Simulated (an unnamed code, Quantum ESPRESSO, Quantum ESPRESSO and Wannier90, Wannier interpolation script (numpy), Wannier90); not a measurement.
# free-standing square Nb monolayer, spacing 2.603 A: spin Hall conductivity from Wannier functions

How well does free-standing square Nb monolayer, spacing 2.603 A turn a charge current into a spin current?

Main program and level: Quantum ESPRESSO and Wannier90; PBE, plane waves, spinors with spin–orbit coupling; Wannier interpolation.

Report form: the programs' logs are mostly left out.

### Step 1. Starting point

The cell holds 1 atom: 1 Nb. Cell: a = 2.603 Å, b = 2.603 Å, c = 14.000 Å, α = 90.0°, β = 90.0°, γ = 90.0°. model lattice. Vacuum lies along c.

 

### Step 2. Self-consistent run

Anomalous and spin Hall currents need spin–orbit coupling here, so the states are spinors from the start. The run fixes the density and the energy scale for the windows of the Wannier step. With the coupling on, the direction of the moments lowers the symmetry and decides which components may be finite.

Starting order: parallel moments, majority spin along (0.00, 0.00, 1.00).

Input file scf.in:

```
&control
  calculation = 'scf', prefix = 'w', outdir = './tmp', pseudo_dir = './pseudo'
/
&system
  ibrav = 0, nat = 1, ntyp = 1
  ecutwfc = 70
  occupations = 'smearing', smearing = 'fd', degauss = 0.003675
  nbnd = 29
  noncolin = .true., lspinorb = .true.
  starting_magnetization(1) = 0.115, angle1(1) = 0.0000, angle2(1) = 0.0000
/
&electrons
  conv_thr = 1e-09, mixing_beta = 0.4, mixing_mode = 'plain', electron_maxstep = 100
/
CELL_PARAMETERS angstrom
 2.60300000 0.00000000 0.00000000
 0.00000000 2.60300000 0.00000000
 0.00000000 0.00000000 14.00000000
ATOMIC_SPECIES
 Nb 1.0 Nb.upf
ATOMIC_POSITIONS crystal
 Nb 0.00000000 0.00000000 0.50000000
K_POINTS automatic
 8 8 1 0 0 0
```

On the command line:

```bash
OMP_NUM_THREADS=1 mpirun -n 2 pw.x -nk 2 -in scf.in > scf.out
```

The job ended after 88 s (2 MPI ranks of Intel Xeon at 2.70GHz, shared host; 2.9 min of CPU time).

Read from the output:

- Fermi energy: -0.0277 eV
- magnetization: 0, 0, 0 μB
- absolute magnetization: 0 μB

Spin moment in the sphere by atom:

```csv
atom,x (μB),y (μB),z (μB),size
Nb1,0.0000,0.0000,0.0001,0.0001
```

The moments are lost.

### Step 3. Reference path

A path that lies mostly off the mesh serves as the test of the interpolation.

Input file bands.in:

```
&control
  calculation = 'bands', prefix = 'w', outdir = './tmp', pseudo_dir = './pseudo', verbosity = 'low'
/
&system
  ibrav = 0, nat = 1, ntyp = 1
  ecutwfc = 70
  occupations = 'smearing', smearing = 'fd', degauss = 0.003675
  nbnd = 29
  noncolin = .true., lspinorb = .true.
  starting_magnetization(1) = 0.115, angle1(1) = 0.0000, angle2(1) = 0.0000
/
&electrons
  conv_thr = 1e-09, mixing_beta = 0.4, mixing_mode = 'plain', electron_maxstep = 100, diago_full_acc = .true.
/
CELL_PARAMETERS angstrom
 2.60300000 0.00000000 0.00000000
 0.00000000 2.60300000 0.00000000
 0.00000000 0.00000000 14.00000000
ATOMIC_SPECIES
 Nb 1.0 Nb.upf
ATOMIC_POSITIONS crystal
 Nb 0.00000000 0.00000000 0.50000000
K_POINTS crystal_b
4
 0.00000000 0.00000000 0.00000000 10
 0.00000000 0.50000000 0.00000000 10
 0.50000000 0.50000000 0.00000000 10
 0.00000000 0.00000000 0.00000000 10
```

On the command line:

```bash
OMP_NUM_THREADS=1 mpirun -n 2 pw.x -nk 2 -in bands.in > bands.out
```

The job ended after 1.9 min (2 MPI ranks).

### Step 4. States on the Wannier mesh

This interface needs every point of a uniform mesh, without symmetry, and many empty states for the outer window.

Input file nscf.in:

```
&control
  calculation = 'nscf', prefix = 'w', outdir = './tmp', pseudo_dir = './pseudo', verbosity = 'low'
/
&system
  ibrav = 0, nat = 1, ntyp = 1
  ecutwfc = 70
  occupations = 'smearing', smearing = 'fd', degauss = 0.003675
  nbnd = 89
  noncolin = .true., lspinorb = .true.
  starting_magnetization(1) = 0.115, angle1(1) = 0.0000, angle2(1) = 0.0000
  nosym = .true., noinv = .true.
/
&electrons
  conv_thr = 1e-09, mixing_beta = 0.4, mixing_mode = 'plain', electron_maxstep = 100, diago_full_acc = .true.
/
CELL_PARAMETERS angstrom
 2.60300000 0.00000000 0.00000000
 0.00000000 2.60300000 0.00000000
 0.00000000 0.00000000 14.00000000
ATOMIC_SPECIES
 Nb 1.0 Nb.upf
ATOMIC_POSITIONS crystal
 Nb 0.00000000 0.00000000 0.50000000
K_POINTS crystal
25
 0.0000000000 0.0000000000 0.0000000000 0.04000000
 0.0000000000 0.2000000000 0.0000000000 0.04000000
 0.0000000000 0.4000000000 0.0000000000 0.04000000
 ... (the rest of the uniform mesh)
```

On the command line:

```bash
OMP_NUM_THREADS=1 mpirun -n 2 pw.x -nk 2 -in nscf.in > nscf.out
```

The job ended after 5.2 min (2 MPI ranks).

### Step 5. The interface to Wannier90

Overlaps between neighbouring points give spreads and the position operator; the spin matrices serve the spin current.

Input file pw2wan.in:

```
&inputpp
  outdir = './tmp', prefix = 'w', seedname = 'w'
  write_mmn = .true., write_amn = .true., write_spn = .true., spn_formatted = .true.
/
```

On the command line:

```bash
OMP_NUM_THREADS=1 mpirun -n 2 pw2wannier90.x -in pw2wan.in > pw2wannier90.out
```

Wall time 31 s (2 MPI ranks).

### Step 6. Another try

This run tests a mistake that is easy to make.

Input file w.win:

```
num_wann = 18
num_bands = 81
exclude_bands = 1-8
dis_win_max = 28.25
dis_froz_max = 2.97
dis_num_iter = 100
dis_conv_tol = 1e-7
dis_mix_ratio = 0.8
num_iter = 0
conv_tol = 1e-6
conv_window = 4
num_print_cycles = 50
guiding_centres = true
spinors = true
spn_formatted = true
write_u_matrices = true
spinor = true
begin projections
f=0.000000,0.000000,0.500000:s;p;d
end projections
begin unit_cell_cart
ang
 2.60300000 0.00000000 0.00000000
 0.00000000 2.60300000 0.00000000
 0.00000000 0.00000000 14.00000000
end unit_cell_cart
begin atoms_frac
Nb 0.00000000 0.00000000 0.50000000
end atoms_frac
mp_grid = 5 5 1
begin kpoints
 0.0000000000 0.0000000000 0.0000000000
 0.0000000000 0.2000000000 0.0000000000
 0.0000000000 0.4000000000 0.0000000000
 ... (the rest of the uniform mesh)
end kpoints
```

On the command line:

```bash
OMP_NUM_THREADS=1 wannier90.x w > wannier90_bad.out
```

The program refused the input before any cycle.

The program's message: “Unrecognised keyword(s) in input file, see also output file”

A key was misspelt on purpose.

Wannier90 stops at any keyword that it doesn't know. The line has to be spelt as in its list of keywords or removed.

### Step 7. Wannier90

The subspace is chosen for smoothness across the zone with the frozen states kept; with no localisation steps the functions are the projections of the trial orbitals on that subspace.

Edit w.win of step 6 so:

```diff
@@ -16,3 +16,2 @@
 write_u_matrices = true
-spinor = true
 begin projections
```

On the command line:

```bash
OMP_NUM_THREADS=1 mpirun -n 2 wannier90.x w > wannier90.out
```

Wannier90's subspace iteration was stopped at its cap, which is common practice; the check of the interpolation is the first test of the model.

This step gave:

```
gauge-invariant spread : 22.13 Å²
diagonal spread        : 0.07735 Å²
off-diagonal spread    : 14.67 Å²
total spread           : 36.88 Å²
```

### Step 8. Check of the interpolation

Before any sum the model is held against the path.

Input file w.win:

```
(the same file with)
geninterp = true
```

On the command line:

```bash
OMP_NUM_THREADS=1 postw90.x w > geninterp.out
```

Wannier model against the run's bands. The electronic bands at the labelled points (eV, zero at the Fermi level; # counts the bands kept):

```csv
point,#3,#4,#5,#6,#7,#8,#9,#10
Γ,-2.96,-2.96,-1.16,-1.16,0.56,0.56,3.82,3.82
halfway,-0.82,-0.82,-0.70,-0.70,0.22,0.22,3.78,3.78
X,-1.92,-1.92,1.31,1.31,2.24,2.24,2.93,2.93
halfway,-1.55,-1.55,1.18,1.18,1.56,1.56,2.20,2.20
M,-0.70,-0.70,-0.64,-0.64,2.83,2.83,8.64,8.64
halfway,-0.58,-0.58,0.73,0.73,0.81,0.81,1.17,1.17
Γ,-2.96,-2.96,-1.16,-1.16,0.56,0.56,3.82,3.82
```

The same for DFT:

```csv
point,#3,#4,#5,#6,#7,#8,#9,#10
Γ,-2.96,-2.96,-1.16,-1.16,0.56,0.56,3.67,3.67
X,-1.90,-1.90,1.32,1.32,2.24,2.24,2.64,2.64
M,-0.64,-0.64,-0.58,-0.58,2.88,2.88,8.42,8.42
Γ,-2.96,-2.96,-1.16,-1.16,0.56,0.56,3.67,3.67
```

Read from the output:

* miss along the path near the Fermi energy, r.m.s.: 0.0307 eV
* miss along the path near the Fermi energy, largest: 0.0812 eV

### Step 9. Berry-phase sums

The spin Berry curvature peaks sharply where spin–orbit coupling splits states near the Fermi energy, so the sum is repeated on finer meshes, and a temperature smooths the occupation step.

A script takes Wannier90's subspace and gauge as they are, with no iterations of its own, and reads the exact spin matrices. Pairs of states closer than 0.02 eV are damped in the spin and orbital sums (the key broadening serves the optics alone). Meshes are rounded to multiples of the Wannier mesh, and the results are averaged over the point group, which imposes its zeros and equalities. The cell holds 14.0 Å along the normal, vacuum included. Logs give S/cm of that cell; tables and results give the sheet's conductance, and components with a current or field along the normal have no meaning. The axis is that of the majority spin, which the programs print as a positive magnetization.

Input file berry.in:

```
seed = w
model = wannier90
reduce_mesh = true
fermi_energy = -0.02768
temperature = 300
threads = 2
electrons = 5
meshes = 65 65 1  135 135 1  200 200 1
outer_window = -4.39 28.25
frozen_window = -4.39 2.97
broadening = 0.05
```

On the command line:

```bash
python berry.py berry.in
```

Wall time 9.3 s (2 threads); peak memory 0.13 GiB.

Counting electrons on the dense mesh moves the Fermi energy by -71 meV from the typed one; the mesh and smearing of the self-consistent run and the miss of the model all enter. All sums of the script use the moved value.

The model follows the run's bands within 1.5 eV of the Fermi energy to 31 meV r.m.s. and 81 meV at worst, inside the 50 and 400 meV that were set as limits.

On the meshes from coarse to fine the spin Hall component z:xy at 300 K reads -0.137, -0.137 and -0.137 (hbar/e) e²/h. The last step changes it by under 1 %, so at the Fermi energy the sum has settled for this model.

T = 300 K, mesh [200, 200, 1]. Table of spin Hall conductivity, z:xy by shift of the Fermi energy, zero at the neutral filling:

shift of the Fermi energy (eV), spin Hall conductivity, z:xy ((hbar/e) e²/h) and a bar from the least value:
```
    -1.50      0.026 #############################
    -1.40      0.042 ##############################
    -1.35      0.045 ##############################
    -1.25      0.050 ##############################
    -1.20      0.048 ##############################
    -1.10     -0.020 ############################
    -1.00     -0.064 ###########################
    -0.95     -0.077 ##########################
    -0.85     -0.105 #########################
    -0.75     -0.162 ########################
    -0.70     -0.244 #####################
    -0.60     -0.787 ######
    -0.55     -0.855 ####
    -0.45     -0.976 
    -0.35     -0.370 ##################
    -0.30     -0.032 ############################
    -0.20     -0.009 ############################
    -0.10     -0.040 ###########################
    -0.05     -0.121 #########################
     0.00     -0.137 #########################
     0.05     -0.130 #########################
     0.10     -0.120 #########################
     0.20     -0.098 ##########################
     0.30     -0.085 ##########################
     0.35     -0.080 ##########################
     0.45     -0.075 ##########################
     0.55     -0.076 ##########################
     0.60     -0.079 ##########################
     0.70     -0.091 ##########################
     0.75     -0.093 ##########################
     0.85     -0.092 ##########################
     0.95     -0.083 ##########################
     1.00     -0.069 ###########################
     1.10     -0.200 #######################
     1.20     -0.356 ##################
     1.25     -0.317 ###################
     1.35     -0.483 ##############
     1.40     -0.861 ###
     1.50     -0.332 ###################
```

The orbital current is built from atom-centred L of all projected shells; its size, and at times its sign, hang on that choice and on the model.

T = 300 K, mesh [200, 200, 1]. Orbital Hall conductivity, z:xy against shift of the Fermi energy, zero at the neutral filling:

```csv
shift of the Fermi energy (eV),"orbital Hall conductivity, z:xy ((hbar/e) e²/h)"
-1.50,1.49
-1.40,1.60
-1.30,1.8
-1.20,1.94
-1.10,2.34
-1.00,2.68
-0.90,2.94
-0.80,3.26
-0.65,4.40
-0.55,5.45
-0.45,5.59
-0.35,5.34
-0.25,4.82
-0.15,4.70
-0.05,4.62
0.00,4.54
0.05,4.45
0.15,4.21
0.25,3.96
0.35,3.80
0.45,3.70
0.55,3.64
0.65,3.56
0.80,3.11
0.90,2.85
1.00,2.43
1.10,1.76
1.20,1.51
1.30,1.96
1.40,2.14
1.50,2.82
```

### Step 10. Spin Hall conductivity by postw90

postw90 gives one component by its own formula, as a check of size and sign.

Input file w.win:

```
(the same file with)
berry = true
berry_task = shc
shc_method = qiao
berry_kmesh = 60 60 1
shc_alpha = 1
shc_beta = 2
shc_gamma = 3
kubo_adpt_smr = false
kubo_smr_fixed_en_width = 0.1
fermi_energy_min = -1.0277
fermi_energy_max = 0.9723
fermi_energy_step = 0.1
```

On the command line:

```bash
OMP_NUM_THREADS=1 mpirun -n 2 postw90.x w > shc.out
```

T = 0 K, mesh [60, 60, 1]. The spin Hall conductivity, z:xy by shift of the Fermi energy, zero at the Fermi energy typed for the model:

```csv
shift of the Fermi energy (eV),"spin Hall conductivity, z:xy ((hbar/e) e²/h)"
-1.000,-0.098
-0.900,-0.121
-0.800,-0.165
-0.700,-0.414
-0.600,-0.593
-0.500,-0.703
-0.400,-0.343
-0.300,-0.17
-0.200,-0.09
-0.100,-0.16
0.000,-0.145
0.100,-0.121
0.200,-0.108
0.300,-0.101
0.400,-0.101
0.500,-0.093
0.600,-0.105
0.700,-0.102
0.800,-0.125
0.900,-0.165
1.000,-0.187
```

The scan is centred on the Fermi energy typed for the model. At zero temperature and on this coarse mesh it is a rough check: at zero shift it gives -0.145 against -0.137 from the script's dense sum, whose Fermi energy is moved by -71 meV.

### Step 11. By hand

The log gives -37.9 (ħ/e) × S/cm for a cell 14.00 Å high. A sheet's conductance is that value times the height: -37.9 S/cm × 14.00×10⁻⁸ cm = -0.531×10⁻⁵ S. One quantum is e²/h = 3.874×10⁻⁵ S, so the sheet carries -0.137 (ħ/e) × e²/h, whatever the vacuum.

### Step 12. Outcome

```yaml
state: non-magnetic
spin_hall_conductivity_z_xy_spin_current_field_at_300_k: -0.137 (hbar/e) e²/h
orbital_hall_conductivity_z_xy_at_300_k_atom_centred_l_of_all_projected_shells: 4.54 (hbar/e) e²/h
wannier_functions: 18, miss along the path 31 meV r.m.s. near the Fermi energy
```

**Reading.** The spin Hall conductivity z:xy is -0.137 (hbar/e) e²/h. Within ±1.0 eV this spin Hall component is largest in size, about -0.98, with the Fermi energy shifted by -0.45 eV; away from zero shift the mesh wasn't checked. Only the intrinsic part is computed; wherever there are carriers, scattering adds side-jump and skew parts of either sign. The typed moments were lost or fell under 0.15 μB, so the values are those of a state taken as non-magnetic. The atoms were not relaxed.

[Logs and program files are shortened in this print: banners, set-up blocks, solver, clock and traceback lines can be left out without a mark of their own.]

[Logs are printed without paths, hosts, clocks, repeated set-up lines and the standing remarks that a program may print on its own settings, such as how far it seeks lower states.]

[Hosts, paths, dates, database ids (printed as entryN), source tags and the programs' standing remarks are cut or masked in the printed files.]

[Where a cell is said to come from a database of computed structures, the database is the Materials Project.]

[Lattice constants of own cells that a recipe calls measured were typed without a cited source.]

[This study's Quantum ESPRESSO runs used version 7.5.]
